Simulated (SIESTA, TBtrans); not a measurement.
# Green-function transport: 21 atomic layers of CdS(001), S-terminated, between Au(100) leads (relaxed at zero bias, lead layers held), part 2 of 2

Aim: how much does the transmission of 21 atomic layers of CdS(001), S-terminated, between Au(100) leads (relaxed at zero bias, lead layers held) hang on the level of theory, and what does each level cost? The current runs along the third cell vector; the first and last atoms are layers of the leads.

SIESTA 5.4.2 and TBtrans 5.4.2; PBE, numerical atomic orbitals (DZP), PseudoDojo norm-conserving files converted to PSML; other levels are named step by step (the session's first sound run).

So far, conductance (G₀): step 5 (transmission at zero bias, case PBE, DZP, periodic) 4.5e-4. Also open channels of the lead: step 5 1.83.

**6. The junction at zero bias, case basis SZP**

This step: PBE, numerical atomic orbitals (SZP), PseudoDojo norm-conserving files converted to PSML; periodic run of the junction (SIESTA 5.4.2).

Changed here: basis SZP. A smaller basis is cheaper as a rule and a larger one more complete; the conductance shows what that is worth. The electrode was run again at this level first.

DEV.fdf reads:

```
SystemLabel DEV
NumberOfAtoms 47
NumberOfSpecies 3
%block ChemicalSpeciesLabel
  1 79 Au
  2 16 S
  3 48 Cd
%endblock ChemicalSpeciesLabel
LatticeConstant 1.0 Ang
%block LatticeVectors
  4.170000 0.000000 0.000000
  0.000000 4.170000 0.000000
  0.000000 0.000000 57.634690
%endblock LatticeVectors
AtomicCoordinatesFormat Ang
%block AtomicCoordinatesAndAtomicSpecies
  0.000000 0.000000 1.042500 1
  2.085000 2.085000 1.042500 1
  2.085000 0.000000 3.127500 1
  0.000000 2.085000 3.127500 1
  0.000000 0.000000 5.212500 1
  2.085000 2.085000 5.212500 1
  2.085000 0.000000 7.297500 1
  0.000000 2.085000 7.297500 1
  -0.000001 0.000001 9.307558 1
  2.084999 2.084998 9.302373 1
  2.085000 0.000000 11.216365 1
  -0.000002 2.085005 11.427785 1
  0.000000 0.000001 13.081592 2
  2.085000 -0.000004 14.525647 3
  2.084999 2.085000 15.948008 2
  -0.000003 2.085000 17.393189 3
  0.000000 0.000001 18.842245 2
  2.085000 0.000003 20.316882 3
  2.085000 2.085001 21.796437 2
  -0.000001 2.084999 23.292102 3
  0.000001 0.000000 24.785140 2
  2.085002 -0.000002 26.281213 3
  2.085000 2.085000 27.776490 2
  -0.000001 2.085000 29.270715 3
  -0.000000 -0.000000 30.768000 2
  2.085002 -0.000001 32.259541 3
  2.084999 2.084999 33.755280 2
  -0.000004 2.084998 35.232520 3
  0.000000 0.000000 36.706615 2
  2.085001 -0.000001 38.153897 3
  2.085001 2.085000 39.599011 2
  0.000000 2.085000 41.024776 3
  0.000000 0.000001 42.476659 2
  2.084999 0.000002 44.140224 1
  0.000001 2.084999 44.354978 1
  -0.000005 -0.000001 46.284509 1
  2.084999 2.085000 46.288064 1
  2.084998 -0.000002 48.310528 1
  0.000002 2.084999 48.303912 1
  0.000000 0.000000 50.337190 1
  2.085000 2.085000 50.337190 1
  2.085000 0.000000 52.422190 1
  0.000000 2.085000 52.422190 1
  0.000000 0.000000 54.507190 1
  2.085000 2.085000 54.507190 1
  2.085000 0.000000 56.592190 1
  0.000000 2.085000 56.592190 1
%endblock AtomicCoordinatesAndAtomicSpecies
XC.Functional GGA
XC.Authors PBE
PAO.BasisSize SZP
PAO.EnergyShift 0.01 Ry
PAO.SplitNorm 0.15
Mesh.Cutoff 300 Ry
ElectronicTemperature 300 K
Spin non-polarized
MaxSCFIterations 200
SCF.MustConverge true
SCF.DM.Tolerance 0.0001
SCF.H.Tolerance 0.001 eV
SCF.Mixer.Method Pulay
SCF.Mixer.Weight 0.05
SCF.Mixer.History 10
WriteMullikenPop 1
%block kgrid.MonkhorstPack
  6 0 0 0.0
  0 6 0 0.0
  0 0 2 0.0
%endblock kgrid.MonkhorstPack
%block TS.Elecs
  Left
  Right
%endblock TS.Elecs
%block TS.Elec.Left
  HS ELEC.TSHS
  DM-init bulk
  chemical-potential Left
  semi-inf-direction -A3
  electrode-position 1
  bulk true
  Eta 0.0001 eV
  Out-of-core true
  tbt.Out-of-core false
%endblock TS.Elec.Left
%block TS.Elec.Right
  HS ELEC.TSHS
  DM-init bulk
  chemical-potential Right
  semi-inf-direction +A3
  electrode-position end -1
  bulk true
  Eta 0.0001 eV
  Out-of-core true
  tbt.Out-of-core false
%endblock TS.Elec.Right
%block TS.ChemPots
  Left
  Right
%endblock TS.ChemPots
%block TS.ChemPot.Left
  mu V/2
  contour.eq
    begin
      C-Left
      T-Left
    end
%endblock TS.ChemPot.Left
%block TS.Contour.C-Left
  part circle
  from -130.0 eV + V/2 to -10 kT + V/2
  points 40
  method g-legendre
%endblock TS.Contour.C-Left
%block TS.Contour.T-Left
  part tail
  from prev to inf
  points 10
  method g-fermi
%endblock TS.Contour.T-Left
%block TS.ChemPot.Right
  mu -V/2
  contour.eq
    begin
      C-Right
      T-Right
    end
%endblock TS.ChemPot.Right
%block TS.Contour.C-Right
  part circle
  from -130.0 eV - V/2 to -10 kT - V/2
  points 40
  method g-legendre
%endblock TS.Contour.C-Right
%block TS.Contour.T-Right
  part tail
  from prev to inf
  points 10
  method g-fermi
%endblock TS.Contour.T-Right
TS.Elecs.Neglect.Principal true
TS.Contours.Eq.Pole 2.5 eV
%block TS.Contours.nEq
  neq
%endblock TS.Contours.nEq
%block TS.Contour.nEq.neq
  part line
  from -|V|/2 - 5 kT to |V|/2 + 5 kT
  delta 0.02 eV
  method mid-rule
%endblock TS.Contour.nEq.neq
Diag.ParallelOverK true
SaveElectrostaticPotential true
DM.UseSaveDM true
SolutionMethod diagon
TS.HS.Save true
```

Command:

```sh
$ OMP_NUM_THREADS=1 mpirun -n 4 siesta DEV.fdf > szp.scf0.out
```

Run time: 6.9 min. Hardware: 4 MPI ranks of Intel Xeon Platinum 8259CL at 2.50GHz (Skylake/Cascade Lake), shared host; peak memory 1.3 GiB.

This step gave:

| Property | Result |
| --- | --- |
| free energy | -155809.5844 eV |
| Fermi energy | -2.310 eV |
| orbitals | 567 |
| lead step | -0.02243 eV |

Counted from each run's Fermi level, the end layer's on-site energies lie 0.022 eV from those of the bulk electrode, a small step on average. The largest force on an atom between the electrode layers is 0.46 eV/Å.

**7. T(E) at 0 V, case basis SZP**

This step: PBE, numerical atomic orbitals (SZP), PseudoDojo norm-conserving files converted to PSML; Hamiltonian of the periodic cell between leads' self-energies (TBtrans 5.4.2).

TBT.fdf reads:

```
TS.Voltage 0 eV
TBT.HS DEV.TSHS
%block TBT.k
  8 0 0 0.0
  0 8 0 0.0
  0 0 1 0.0
%endblock TBT.k
%block TBT.Contour.line
  from -1.02 eV to 1.02 eV
  delta 0.04 eV
  method mid-rule
%endblock TBT.Contour.line
TBT.T.Bulk true
TBT.DOS.Gf true
TBT.T.Eig 3
TBT.Elecs.Eta 0.0001 eV
%include DEV.fdf
```

Command:

```sh
$ OMP_NUM_THREADS=1 mpirun -n 4 tbtrans TBT.fdf > szp.tbt0.out
```

Elapsed: 71 s, on 4 MPI ranks; peak memory 0.21 GiB.

Numbers from this step:

```yaml
transmission_at_the_fermi_level: 3.95e-5
open_channels_of_the_lead: 1.828
conductance: 4.13e-5 G₀
conductance_per_area: 1.84e10 S/m²
thermopower: -36.88 μV/K
```

One spin. Transmission against energy, zero at the Fermi level:

| energy (eV) | transmission |
| --- | --- |
| -1.000 | 1.5e-4 |
| -0.920 | 8.2e-5 |
| -0.800 | 4.3e-5 |
| -0.720 | 3.1e-5 |
| -0.600 | 2.2e-5 |
| -0.520 | 1.9e-5 |
| -0.440 | 1.7e-5 |
| -0.320 | 1.7e-5 |
| -0.240 | 1.9e-5 |
| -0.160 | 2.3e-5 |
| -0.040 | 3.3e-5 |
| 0.000 | 3.9e-5 |
| 0.040 | 4.8e-5 |
| 0.160 | 1.0e-4 |
| 0.240 | 2.1e-4 |
| 0.320 | 5.4e-4 |
| 0.440 | 0.00558 |
| 0.480 | 0.0140 |
| 0.520 | 0.0124 |
| 0.600 | 0.00401 |
| 0.720 | 0.00247 |
| 0.800 | 0.00306 |
| 0.920 | 0.0106 |
| 1.000 | 0.0774 |

The conductance is 4.1e-5 G0, 0.092 times that of the case PBE, DZP, periodic. At the Fermi level one eigenchannel carries it, with T = 3.9e-5 (means over the transverse mesh). The thermopower is negative, since T(E) rises through the Fermi level. A single transverse k-point gives 100 % of T at the Fermi level, so the value hangs on the mesh. By hand: Mott's formula S = −(π²k²T/3e) d ln T/dE has the factor 7.33 µV/K × eV at 300 K; T(−0.05 eV) = 3.21e-5 and T(+0.05 eV) = 5.11e-5 give a slope of 4.66 per eV and S ≈ -34.1 µV/K, against -36.9 from the full integral. Per area that is a resistance of 54.3 Ω µm².

**8. The ladder of levels**

This step: transmission of one junction over levels of basis, functional and code, with cost (SIESTA post-processed).

The levels are set side by side. They share one geometry, unless a row names other leads, so they differ by the settings that each row names.

Times from shared hosts. Ladder, by row:

| level | program | T at E_F, sum over listed spins | conductance (G0) | r.m.s. of T(E) from the first row | core-minutes, all zero-bias steps |
| --- | --- | --- | --- | --- | --- |
| PBE, DZP, periodic | TBtrans | 3.86e-4 | 4.50e-4 | 0 | 92.49 |
| basis SZP | TBtrans | 3.95e-5 | 4.13e-5 | 0.01475 | 33.35 |

1e-10 stands for smaller values and for energies where a level's lead has no channel. Table of transmission by energy, zero at the Fermi level:

| energy (eV) | PBE, DZP, periodic | basis SZP |
| --- | --- | --- |
| -1.000 | 5.4e-4 | 1.5e-4 |
| -0.960 | 3.9e-4 | 1.1e-4 |
| -0.880 | 2.3e-4 | 6.4e-5 |
| -0.840 | 1.8e-4 | 5.2e-5 |
| -0.800 | 1.5e-4 | 4.3e-5 |
| -0.720 | 1.1e-4 | 3.1e-5 |
| -0.680 | 9.7e-5 | 2.7e-5 |
| -0.640 | 8.8e-5 | 2.4e-5 |
| -0.560 | 7.6e-5 | 2.0e-5 |
| -0.520 | 7.3e-5 | 1.9e-5 |
| -0.440 | 7.2e-5 | 1.7e-5 |
| -0.400 | 7.3e-5 | 1.7e-5 |
| -0.360 | 7.7e-5 | 1.7e-5 |
| -0.280 | 9.0e-5 | 1.8e-5 |
| -0.240 | 1.0e-4 | 1.9e-5 |
| -0.200 | 1.2e-4 | 2.1e-5 |
| -0.120 | 1.7e-4 | 2.5e-5 |
| -0.080 | 2.1e-4 | 2.9e-5 |
| -0.040 | 2.8e-4 | 3.3e-5 |
| 0.000 | 3.9e-4 | 3.9e-5 |
| 0.040 | 5.6e-4 | 4.8e-5 |
| 0.080 | 8.8e-4 | 6.0e-5 |
| 0.120 | 0.00149 | 7.7e-5 |
| 0.200 | 0.00600 | 1.4e-4 |
| 0.240 | 0.0125 | 2.1e-4 |
| 0.280 | 0.0152 | 3.2e-4 |
| 0.360 | 0.00692 | 1.0e-3 |
| 0.400 | 0.00515 | 0.00214 |
| 0.440 | 0.00434 | 0.00558 |
| 0.520 | 0.00417 | 0.0124 |
| 0.560 | 0.00466 | 0.00647 |
| 0.640 | 0.00755 | 0.00299 |
| 0.680 | 0.0110 | 0.00257 |
| 0.720 | 0.0180 | 0.00247 |
| 0.800 | 0.0692 | 0.00306 |
| 0.840 | 0.0350 | 0.00400 |
| 0.880 | 0.0240 | 0.00595 |
| 0.960 | 0.0216 | 0.0258 |
| 1.000 | 0.0264 | 0.0774 |

**9. Summary of results**

| Property | Result |
| --- | --- |
| conductance, PBE, DZP, periodic | 4.5e-4 G₀ |
| conductance, basis SZP | 4.1e-5 G₀ |
| largest force component left on a free atom in the relaxation shown, at its settings | 0.0905 eV/Å |

In words: The conductance is 4.5e-4 G0 by PBE, DZP, periodic and spans 4.1e-5 (basis SZP) to 4.5e-4 G0 (PBE, DZP, periodic) over the 2 levels of the ladder counted here; side tests aren't counted. So the choice decides the result. In the case PBE, DZP, periodic the junction passes 0.025 % of what the lead's channels allow, which is tunnelling. Among rungs that give a conductance the cost spans 33 to 92 core-minutes on shared hosts, where costs within about 30 % count as alike and the number of cycles enters too; no other level comes within 10 % of the conductance by PBE, DZP, periodic. The transverse mesh and the energy step were not refined, so the conductance is not shown to be converged. The barrier is strained to the lead's lattice, with one termination and registry; semilocal functionals give it too small a gap. Spin-orbit coupling is left out. Of the session's 8 records, 1 is not shown: repeated electrode runs and relaxations, cycles of the same form as earlier ones, some side tests of settings, or summaries that rest on unsound runs.

[Logs are printed without paths, hosts, clocks, repeated set-up lines and the standing remarks that a program may print on its own settings, such as how far it seeks lower states.]

[Hosts, paths, dates, database ids (printed as entryN), source tags and the programs' standing remarks are cut or masked in the printed files.]
